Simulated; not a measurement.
# How the conductance of Zr/GaN/NbN changes with thickness, part 5 of 5

Wanted: T(E), the conductance and its decay constant for Zr/GaN/NbN. The lower electrode is Zr hcp(0001), the upper one NbN rock salt(111); the barrier is GaN wurtzite(0001) (whole bilayers). In the first transport cell, after relaxation, the nearest pair of electrode and barrier is Zr–N at 2.13 Å, along the normal, at the lower face and Nb–Ga at 2.89 Å, at a slant, at the upper one. All share a net of side 3.23 Å, which strains the lower electrode by +0.0 %, the upper one by +3.4 % and the barrier by +0.3 %, against typed lattice constants near PBE's. The first steps treat the bulk electrodes alone.

PBE DFT, plane waves, PAW files (the session's first sound run).

So far, transmission at the Fermi level (a spin, zone mean): step 5 (transmission over a wide range of energy) 0.00364; step 6 (conductance, atomic planes in the barrier 4, gap between the electrodes 7.64 Å) 0.0476; step 7 (conductance, 34 atoms) 0.00333. Also channels of the lower lead: step 5 0.778; step 7 0.671.

### 8. Conductance on a fine mesh, atomic planes in the barrier 12, gap between the electrodes 18.11 Å

Level of this step: PBE DFT, plane waves, PAW files; ballistic transmission by layer matching between semi-infinite leads.

System of this step: Zr/GaN/NbN. The cell holds 38 atoms: 11 Zr, 13 N, 6 Ga and 8 Nb. Its edges and angles: a = 3.230 Å, b = 3.230 Å, c = 75.326 Å, α = 90.0°, β = 90.0°, γ = 120.0°. Regions: left electrode, 11 atoms (11 Zr); barrier, 12 atoms (6 N and 6 Ga); right electrode, 15 atoms (8 Nb and 7 N). Vacuum lies along c.

Barrier layers are added or taken out in the middle, and the relaxed faces stay.

input.yaml reads:

```yaml
crystal:
  lattice:
    - [3.23, 0.0, 0.0]
    - [-1.615, 2.7972620542, 0.0]
    - [0.0, 0.0, 75.3264029567]
  atoms:
    - { symbol: Zr, position: [0.33333333, 0.66666667, 0.0929289031] }
    - { symbol: Zr, position: [0.0, 0.0, 0.1273019526] }
    - { symbol: Zr, position: [0.33333333, 0.66666667, 0.1616750021] }
    - { symbol: Zr, position: [0.0, 0.0, 0.1960480516] }
    - { symbol: Zr, position: [0.33333333, 0.66666667, 0.2304211011] }
    - { symbol: Zr, position: [0.0, 0.0, 0.2647941505] }
    - { symbol: Zr, position: [0.33333333, 0.66666667, 0.2991672] }
    - { symbol: Zr, position: [0.0, 0.0, 0.3335402495] }
    - { symbol: Zr, position: [0.33333333, 0.66666667, 0.367913299] }
    - { symbol: Zr, position: [0.0, 0.0, 0.4022863485] }
    - { symbol: Zr, position: [0.33333333, 0.66666667, 0.4385422571] }
    - { symbol: "N", position: [0.33333333, 0.66666667, 0.4668183987] }
    - { symbol: Ga, position: [0.66666667, 0.33333333, 0.4751252241] }
    - { symbol: "N", position: [0.66666667, 0.33333333, 0.5013983588] }
    - { symbol: Ga, position: [0.33333333, 0.66666667, 0.5099133505] }
    - { symbol: "N", position: [0.33333333, 0.66666667, 0.5361500778] }
    - { symbol: Ga, position: [0.66666667, 0.33333333, 0.5446871236] }
    - { symbol: "N", position: [0.66666667, 0.33333333, 0.5708979613] }
    - { symbol: Ga, position: [0.33333333, 0.66666667, 0.5794129529] }
    - { symbol: "N", position: [0.33333333, 0.66666667, 0.6056496803] }
    - { symbol: Ga, position: [0.66666667, 0.33333333, 0.6141867261] }
    - { symbol: "N", position: [0.66666667, 0.33333333, 0.6403975637] }
    - { symbol: Ga, position: [0.33333333, 0.66666667, 0.6497128732] }
    - { symbol: Nb, position: [0.66666667, 0.33333333, 0.6790216896] }
    - { symbol: "N", position: [0.0, 0.0, 0.6947897051] }
    - { symbol: Nb, position: [0.33333333, 0.66666667, 0.711119043] }
    - { symbol: "N", position: [0.66666667, 0.33333333, 0.7274483808] }
    - { symbol: Nb, position: [0.0, 0.0, 0.7437777186] }
    - { symbol: "N", position: [0.33333333, 0.66666667, 0.7601070564] }
    - { symbol: Nb, position: [0.66666667, 0.33333333, 0.7764363943] }
    - { symbol: "N", position: [0.0, 0.0, 0.7927657321] }
    - { symbol: Nb, position: [0.33333333, 0.66666667, 0.8090950699] }
    - { symbol: "N", position: [0.66666667, 0.33333333, 0.8254244078] }
    - { symbol: Nb, position: [0.0, 0.0, 0.8417537456] }
    - { symbol: "N", position: [0.33333333, 0.66666667, 0.8580830834] }
    - { symbol: Nb, position: [0.66666667, 0.33333333, 0.8744124213] }
    - { symbol: "N", position: [0.0, 0.0, 0.8907417591] }
    - { symbol: Nb, position: [0.33333333, 0.66666667, 0.9070710969] }
kpoints:
  mp_grid: { grid: [12, 12, 1] }
scf:
  occupations: { method: fermi_dirac, width: 0.1 }
  max_iter: 150
hamiltonian:
  xc: pbe
output:
  transmission:
    kmesh: [30, 30]
    e_range: [-0.26, 0.27]
    de: 0.0375
    leads: [[4, 6], [30, 32]]
```

Launch:

```bash
dft run input.yaml --threads 4 --pin off --max-ram 10240MiB --backend cpu --events-out ev --progress --plain --runs-dir out
```

Numbers of over 12 decimals in the logs are rounded to 6 here.

Log:

```text
[...]
Crystal: 38 atoms, lattice volume = 680.586 Å³
Basis set: ecut = 420 eV, 13535 PW (Γ)
Bands: 228, of which v1, the nominal top of the filled ones, is band 190 counted from 1 (189 counted from 0)
Symmetry: 6 space group operations
[...]
k-points: 19 of 144 (time reversal used)
[...]
channels       : 6.711111e-1 a spin
[...]
slowest decay  : 0.0152 /Å at (0.2333, 0.2000)
[...]
filled         : 8.3 meV over the level at which it is neutral
    channels       : 1.882222e0 a spin
[...]
slowest decay  : 0.0032 /Å at (0.2333, 0.2000)
  junction   : crystal 0 to crystal 1, 20.54 to 58.38 Å
    transmission   : 2.862700e-4 a spin
[...]
resistance     : 4.0095e0 Ω µm² beyond half of each lead's own
[key lines of the parts left out:]
SCF converged after 11 iterations
Free energy (F): -110146.522653 eV
Fermi energy:    11.820995 eV
```

It took 7.9 min on 4 threads of Arm Neoverse V2, shared host; peak memory 4.3 GiB.

One spin. Transmission, zone mean against energy, zero at the Fermi level:

```csv
energy (eV),"transmission, zone mean"
-0.260,3.1e-4
-0.223,4.6e-4
-0.185,3.9e-4
-0.147,3.8e-4
-0.110,3.6e-4
-0.072,3.3e-4
-0.035,3.0e-4
0.003,2.9e-4
0.040,2.8e-4
0.077,2.7e-4
0.115,2.3e-4
0.152,2.3e-4
0.190,2.3e-4
0.228,2.6e-4
0.265,2.6e-4
```

G = 2.5e11 S/m² (1/G = 4.01 Ω µm²), 0.082 times the step before of this kind. Apart from band edges and resonances, the largest error estimate is 19 %, from the leads' potential steps. For edges and narrow resonances that could lie between the energies solved the program puts 24 %, while dropping every other energy moves G by 1.1 %. In the worse lead the potential repeats within 28 meV, which the program flags as too much for a lead, so G carries that doubt.

### 9. Comparing the runs

Times are for 4 threads of Arm Neoverse V2, shared host. The runs compared:

```csv
no.,gap between the electrodes (Å),junction conductance (S/m²),resistance-area product beyond the leads (Ω um²),time,memory (GiB)
1,7.64,4.27e13,0.02225,5.4 min,3.2
2,12.88,3.05e12,0.3270,6.5 min,3.7
3,18.11,2.49e11,4.010,7.9 min,4.3
```

The runs together. The transmission, zone mean by energy, zero at the Fermi level:

```csv
energy (eV),7.64,12.88,18.11
-0.260,0.0822,0.00834,3.1e-4
-0.223,0.0823,0.00880,4.6e-4
-0.185,0.0748,0.00761,3.9e-4
-0.147,0.0720,0.00675,3.8e-4
-0.110,0.0651,0.00566,3.6e-4
-0.072,0.0566,0.00462,3.3e-4
-0.035,0.0459,0.00377,3.0e-4
0.003,0.0476,0.00333,2.9e-4
0.040,0.0498,0.00343,2.8e-4
0.077,0.0577,0.00287,2.7e-4
0.115,0.0536,0.00245,2.3e-4
0.152,0.0616,0.00207,2.3e-4
0.190,0.0745,0.00253,2.3e-4
0.228,0.100,0.00661,2.6e-4
0.265,0.107,0.00219,2.6e-4
```

### 10. Fit against thickness

This step: Fit of the logarithm of the conductance against the barrier's thickness, from PBE DFT, plane waves, PAW files.

No new run: the logarithm is fitted against the thickness.

Numbers from this step:

```
decay constant of the conductance : 0.49 Å⁻¹
r.m.s. misfit of ln G             : 0.03
```

From the end points alone, β = ln(4.27e+13 / 2.49e+11) / 10.47 Å = 5.14 / 10.47 Å = 0.49 Å⁻¹. One end point carries an error estimate of 99 %; a factor of 2.0 on it would move β by 0.07 Å⁻¹.

### 11. The same cell, other settings

This step: PBE DFT, plane waves, PAW files; ballistic transmission by layer matching between semi-infinite leads; changed: scf.algorithm = "direct_min".

System of this step: Zr/GaN/NbN. The cell holds 34 atoms: 11 Zr, 11 N, 4 Ga and 8 Nb. Its edges and angles: a = 3.230 Å, b = 3.230 Å, c = 70.091 Å, α = 90.0°, β = 90.0°, γ = 120.0°. Regions: left electrode, 11 atoms (11 Zr); barrier, 8 atoms (4 N and 4 Ga); right electrode, 15 atoms (8 Nb and 7 N). Vacuum lies along c.

It is meant to test whether the numerical route changes the result or only the time. Where the input is shown as a difference, that is against the step before, not the twin.

input.yaml reads:

```yaml
crystal:
  lattice:
    - [3.23, 0.0, 0.0]
    - [-1.615, 2.7972620542, 0.0]
    - [0.0, 0.0, 70.0912478973]
  atoms:
    - { symbol: Zr, position: [0.33333333, 0.66666667, 0.0998698156] }
    - { symbol: Zr, position: [0.0, 0.0, 0.1368102076] }
    - { symbol: Zr, position: [0.33333333, 0.66666667, 0.1737505997] }
    - { symbol: Zr, position: [0.0, 0.0, 0.2106909917] }
    - { symbol: Zr, position: [0.33333333, 0.66666667, 0.2476313838] }
    - { symbol: Zr, position: [0.0, 0.0, 0.2845717758] }
    - { symbol: Zr, position: [0.33333333, 0.66666667, 0.3215121679] }
    - { symbol: Zr, position: [0.0, 0.0, 0.3584525599] }
    - { symbol: Zr, position: [0.33333333, 0.66666667, 0.395392952] }
    - { symbol: Zr, position: [0.0, 0.0, 0.432333344] }
    - { symbol: Zr, position: [0.33333333, 0.66666667, 0.4712972271] }
    - { symbol: "N", position: [0.33333333, 0.66666667, 0.5016853297] }
    - { symbol: Ga, position: [0.66666667, 0.33333333, 0.5106125965] }
    - { symbol: "N", position: [0.66666667, 0.33333333, 0.5388480866] }
    - { symbol: Ga, position: [0.33333333, 0.66666667, 0.5479990678] }
    - { symbol: "N", position: [0.33333333, 0.66666667, 0.5761954312] }
    - { symbol: Ga, position: [0.66666667, 0.33333333, 0.5853701138] }
    - { symbol: "N", position: [0.66666667, 0.33333333, 0.6135386538] }
    - { symbol: Ga, position: [0.33333333, 0.66666667, 0.623549729] }
    - { symbol: Nb, position: [0.66666667, 0.33333333, 0.6550476375] }
    - { symbol: "N", position: [0.0, 0.0, 0.6719933751] }
    - { symbol: Nb, position: [0.33333333, 0.66666667, 0.6895423604] }
    - { symbol: "N", position: [0.66666667, 0.33333333, 0.7070913458] }
    - { symbol: Nb, position: [0.0, 0.0, 0.7246403311] }
    - { symbol: "N", position: [0.33333333, 0.66666667, 0.7421893164] }
    - { symbol: Nb, position: [0.66666667, 0.33333333, 0.7597383018] }
    - { symbol: "N", position: [0.0, 0.0, 0.7772872871] }
    - { symbol: Nb, position: [0.33333333, 0.66666667, 0.7948362724] }
    - { symbol: "N", position: [0.66666667, 0.33333333, 0.8123852578] }
    - { symbol: Nb, position: [0.0, 0.0, 0.8299342431] }
    - { symbol: "N", position: [0.33333333, 0.66666667, 0.8474832284] }
    - { symbol: Nb, position: [0.66666667, 0.33333333, 0.8650322138] }
    - { symbol: "N", position: [0.0, 0.0, 0.8825811991] }
    - { symbol: Nb, position: [0.33333333, 0.66666667, 0.9001301844] }
kpoints:
  mp_grid: { grid: [12, 12, 1] }
scf:
  occupations: { method: fermi_dirac, width: 0.1 }
  max_iter: 150
  algorithm: direct_min
hamiltonian:
  xc: pbe
output:
  transmission:
    kmesh: [12, 12]
    e_range: [-3, 3]
    de: 0.1
    leads: [[4, 6], [26, 28]]
  dos: { projected: true, e_range: [-6, 5], de: 0.05 }
  write_potential: true
  write_density: true
  volumetric_format: npy
```

Log:

```text
Engine: dft, aarch64-unknown-linux-gnu
Pseudopotentials: kind: paw
Pseudopotential: Zr, paw, valence charge 12, recommended cutoff 420 eV (normal), Zr.paw
Pseudopotential: N, paw, valence charge 5, recommended cutoff 420 eV (normal), N.paw
Pseudopotential: Ga, paw, valence charge 13, recommended cutoff 420 eV (normal), Ga.paw
Pseudopotential: Nb, paw, valence charge 13, recommended cutoff 420 eV (normal), Nb.paw
Functional definition: PBE
  parameter kappa = 0.804
  parameter beta = 0.066725
  exchange = pbe_x(kappa = kappa, mu = beta*pi^2/3)
  correlation = pbe_c(beta = beta)
Crystal: 34 atoms, lattice volume = 633.285 Å³
Basis set: ecut = 420 eV, 12607 PW (Γ)
Bands: 206, of which v1, the nominal top of the filled ones, is band 172 counted from 1 (171 counted from 0)
Symmetry: 6 space group operations
Space group: P3m1 (ITA 156), of the structure as read, at distance tolerance 8.6e-5 Å
k-points: 19 of 144 (time reversal used)
Non-local potential: Zr, projectors of the file, l = 0: 3, l = 1: 2, l = 2: 2, l = 3: 2
Non-local potential: N, projectors of the file, l = 0: 2, l = 1: 2, l = 2: 1
Non-local potential: Ga, projectors of the file, l = 0: 2, l = 1: 2, l = 2: 3, l = 3: 1
Non-local potential: Nb, projectors of the file, l = 0: 3, l = 1: 2, l = 2: 2, l = 3: 1
PAW form: soft (Blöchl's): semilocal exchange-correlation on the pseudo side does not see the compensation charge
PAW one-centre angular grid: Zr, 590 points (default); XC on 64 Gauss nodes
PAW one-centre angular grid: N, 110 points (default); XC on 64 Gauss nodes
PAW one-centre angular grid: Ga, 590 points (default); XC on 64 Gauss nodes
PAW one-centre angular grid: Nb, 590 points (default); XC on 64 Gauss nodes
Initial density: superposition of atomic densities (neutral atoms: chi_scale 0, normalization atom), corrected by the library's trained network
Initial wavefunctions: pseudopotential atomic-orbital guess
Functional: x = pbe(κ = 0.804, μ = 0.219515), c = pbe(β = 0.066725)
SCF iter   1: F=—  HF=-101811.047110 eV  |F-HF|=—  |Δ(HF+E_count)|=         —  Δρ=1.02e-2  dr2=1.35e2  ethr=1.77e-3  ⟨swp⟩=6.7  Hψ=16551  notcnv=0
preconditioner: auto → LDOS  [metal: Δε(μ)=0.004 eV  Ē_g=8.514 eV  σ=0.100 eV  W_gap=0.01  n_scr=192 (ndim 8)  ℏωp=20.4 eV  f_vac=0.149  D(μ)=21.95/eV (n_scr^D=204)  β→1.0]
SCF iter   2: F=—  HF=-101811.434789 eV  |F-HF|=—  |Δ(HF+E_count)|=   3.88e-1  Δρ=1.37e-2  dr2=1.90e2  ethr=1.77e-3  ⟨swp⟩=7.3  Hψ=8955  notcnv=0  defer=10
SCF iter   3: F=—  HF=-101810.763492 eV  |F-HF|=—  |Δ(HF+E_count)|=   6.71e-1  Δρ=4.15e-3  dr2=3.51e1  ethr=1.77e-3  ⟨swp⟩=5.2  Hψ=7960  notcnv=0  defer=35
iter 4 solved again at ethr=5.47e-5 eV; its pass at ethr=1.77e-3 eV (dr2=1.88e-1 eV) is discarded
SCF iter   4: F=—  HF=-101810.689855 eV  |F-HF|=—  |Δ(HF+E_count)|=   7.36e-2  Δρ=6.70e-4  dr2=1.88e-1  ethr=5.47e-5  ⟨swp⟩=6.4  Hψ=15354  notcnv=1  defer=14
SCF iter   5: F=—  HF=-101810.687900 eV  |F-HF|=—  |Δ(HF+E_count)|=   1.96e-3  Δρ=2.77e-4  dr2=1.75e-1  ethr=5.47e-5  ⟨swp⟩=4.5  Hψ=7567  notcnv=0  defer=2
SCF iter   6: F=—  HF=-101810.687643 eV  |F-HF|=—  |Δ(HF+E_count)|=   2.57e-4  Δρ=6.27e-5  dr2=3.51e-3  ethr=5.09e-5  ⟨swp⟩=2.1  Hψ=7486  notcnv=0  defer=1
SCF iter   7: F=—  HF=-101810.687638 eV  |F-HF|=—  |Δ(HF+E_count)|=   4.66e-6  Δρ=2.64e-5  dr2=5.69e-4  ethr=1.02e-6  ⟨swp⟩=2.8  Hψ=7495  notcnv=0  defer=1
SCF iter   8: F=—  HF=-101810.687637 eV  |F-HF|=—  |Δ(HF+E_count)|=   5.26e-7  Δρ=1.02e-5  dr2=3.68e-5  ethr=1.66e-7  ⟨swp⟩=3.8  Hψ=7570  notcnv=0
SCF iter   9: F=—  HF=-101810.687638 eV  |F-HF|=—  |Δ(HF+E_count)|=   1.42e-7  Δρ=5.13e-6  dr2=8.88e-5  ethr=1.07e-8  ⟨swp⟩=5.1  Hψ=7847  notcnv=0
SCF iter  10: F=—  HF=-101810.687638 eV  |F-HF|=—  |Δ(HF+E_count)|=   3.86e-8  Δρ=1.61e-6  dr2=1.56e-6  ethr=1.07e-8  ⟨swp⟩=2.0  Hψ=7476  notcnv=0
SCF iter  11: F=—  HF=-101810.687638 eV  |F-HF|=—  |Δ(HF+E_count)|=   2.04e-9  Δρ=1.07e-6  dr2=1.30e-6  ethr=4.54e-10  ⟨swp⟩=5.2  Hψ=7952  notcnv=0
```

It took 34 min on 4 threads; peak memory 7 GiB.

Residual by cycle:

cycle, log10 residual and a bar from the least value:
```
        1        2.1 #############################
        2        2.3 ##############################
        3        1.5 ###########################
        4       -0.7 ###################
        5       -0.8 ###################
        6       -2.5 #############
        7       -3.2 ##########
        8       -4.4 #####
        9       -4.1 #######
       10       -5.8 
       11       -5.9
```

The run was cut off at its time limit.

After 11 cycles the residual stands at 1.3e-6.

### 12. Summary of results

```yaml
1_g_at_7p64_a_gap: 0.0234 Ω um²
1_g_at_18p1_a_gap: 4.01 Ω um²
decay_constant_beta: 0.49 Å⁻¹
```

In words: A fit of ln G against d gives β = 0.49 Å⁻¹, and step by step the slopes are 0.50 and 0.48 Å⁻¹. They agree within a fifth, so G falls as one exponential, by a factor of ten every 4.7 Å. At the Fermi level the layers of the barrier in the wide-window run (8 planes) hold from 0.012 to 0.15 states an eV and atom. A semilocal functional narrows gaps, which tends to make the decay too slow. For band edges and narrow resonances between the energies solved the program's estimate reaches 24 %, so such features can't be ruled out. The program's largest other error estimate on these conductances is 99 %, from the leads' potential steps, in the run that gave 4.3e13 S/m², so that value may be off by a large factor, and what is derived from it shares the doubt. In 3 of these 3 runs a lead's potential steps by more than 25 meV, which the program flags as too much. No spin-orbit coupling, phonons, disorder or image charges enter; the interfaces are ordered, one cell wide and lattice-matched by strain. Semilocal gaps are too small, which can bring a band edge of the barrier nearer to the Fermi level than it is.

[Logs are printed without paths, hosts, clocks, repeated set-up lines and the standing remarks that a program may print on its own settings, such as how far it seeks lower states.]

[Hosts, paths, dates, database ids (printed as entryN), source tags and the programs' standing remarks are cut or masked in the printed files.]
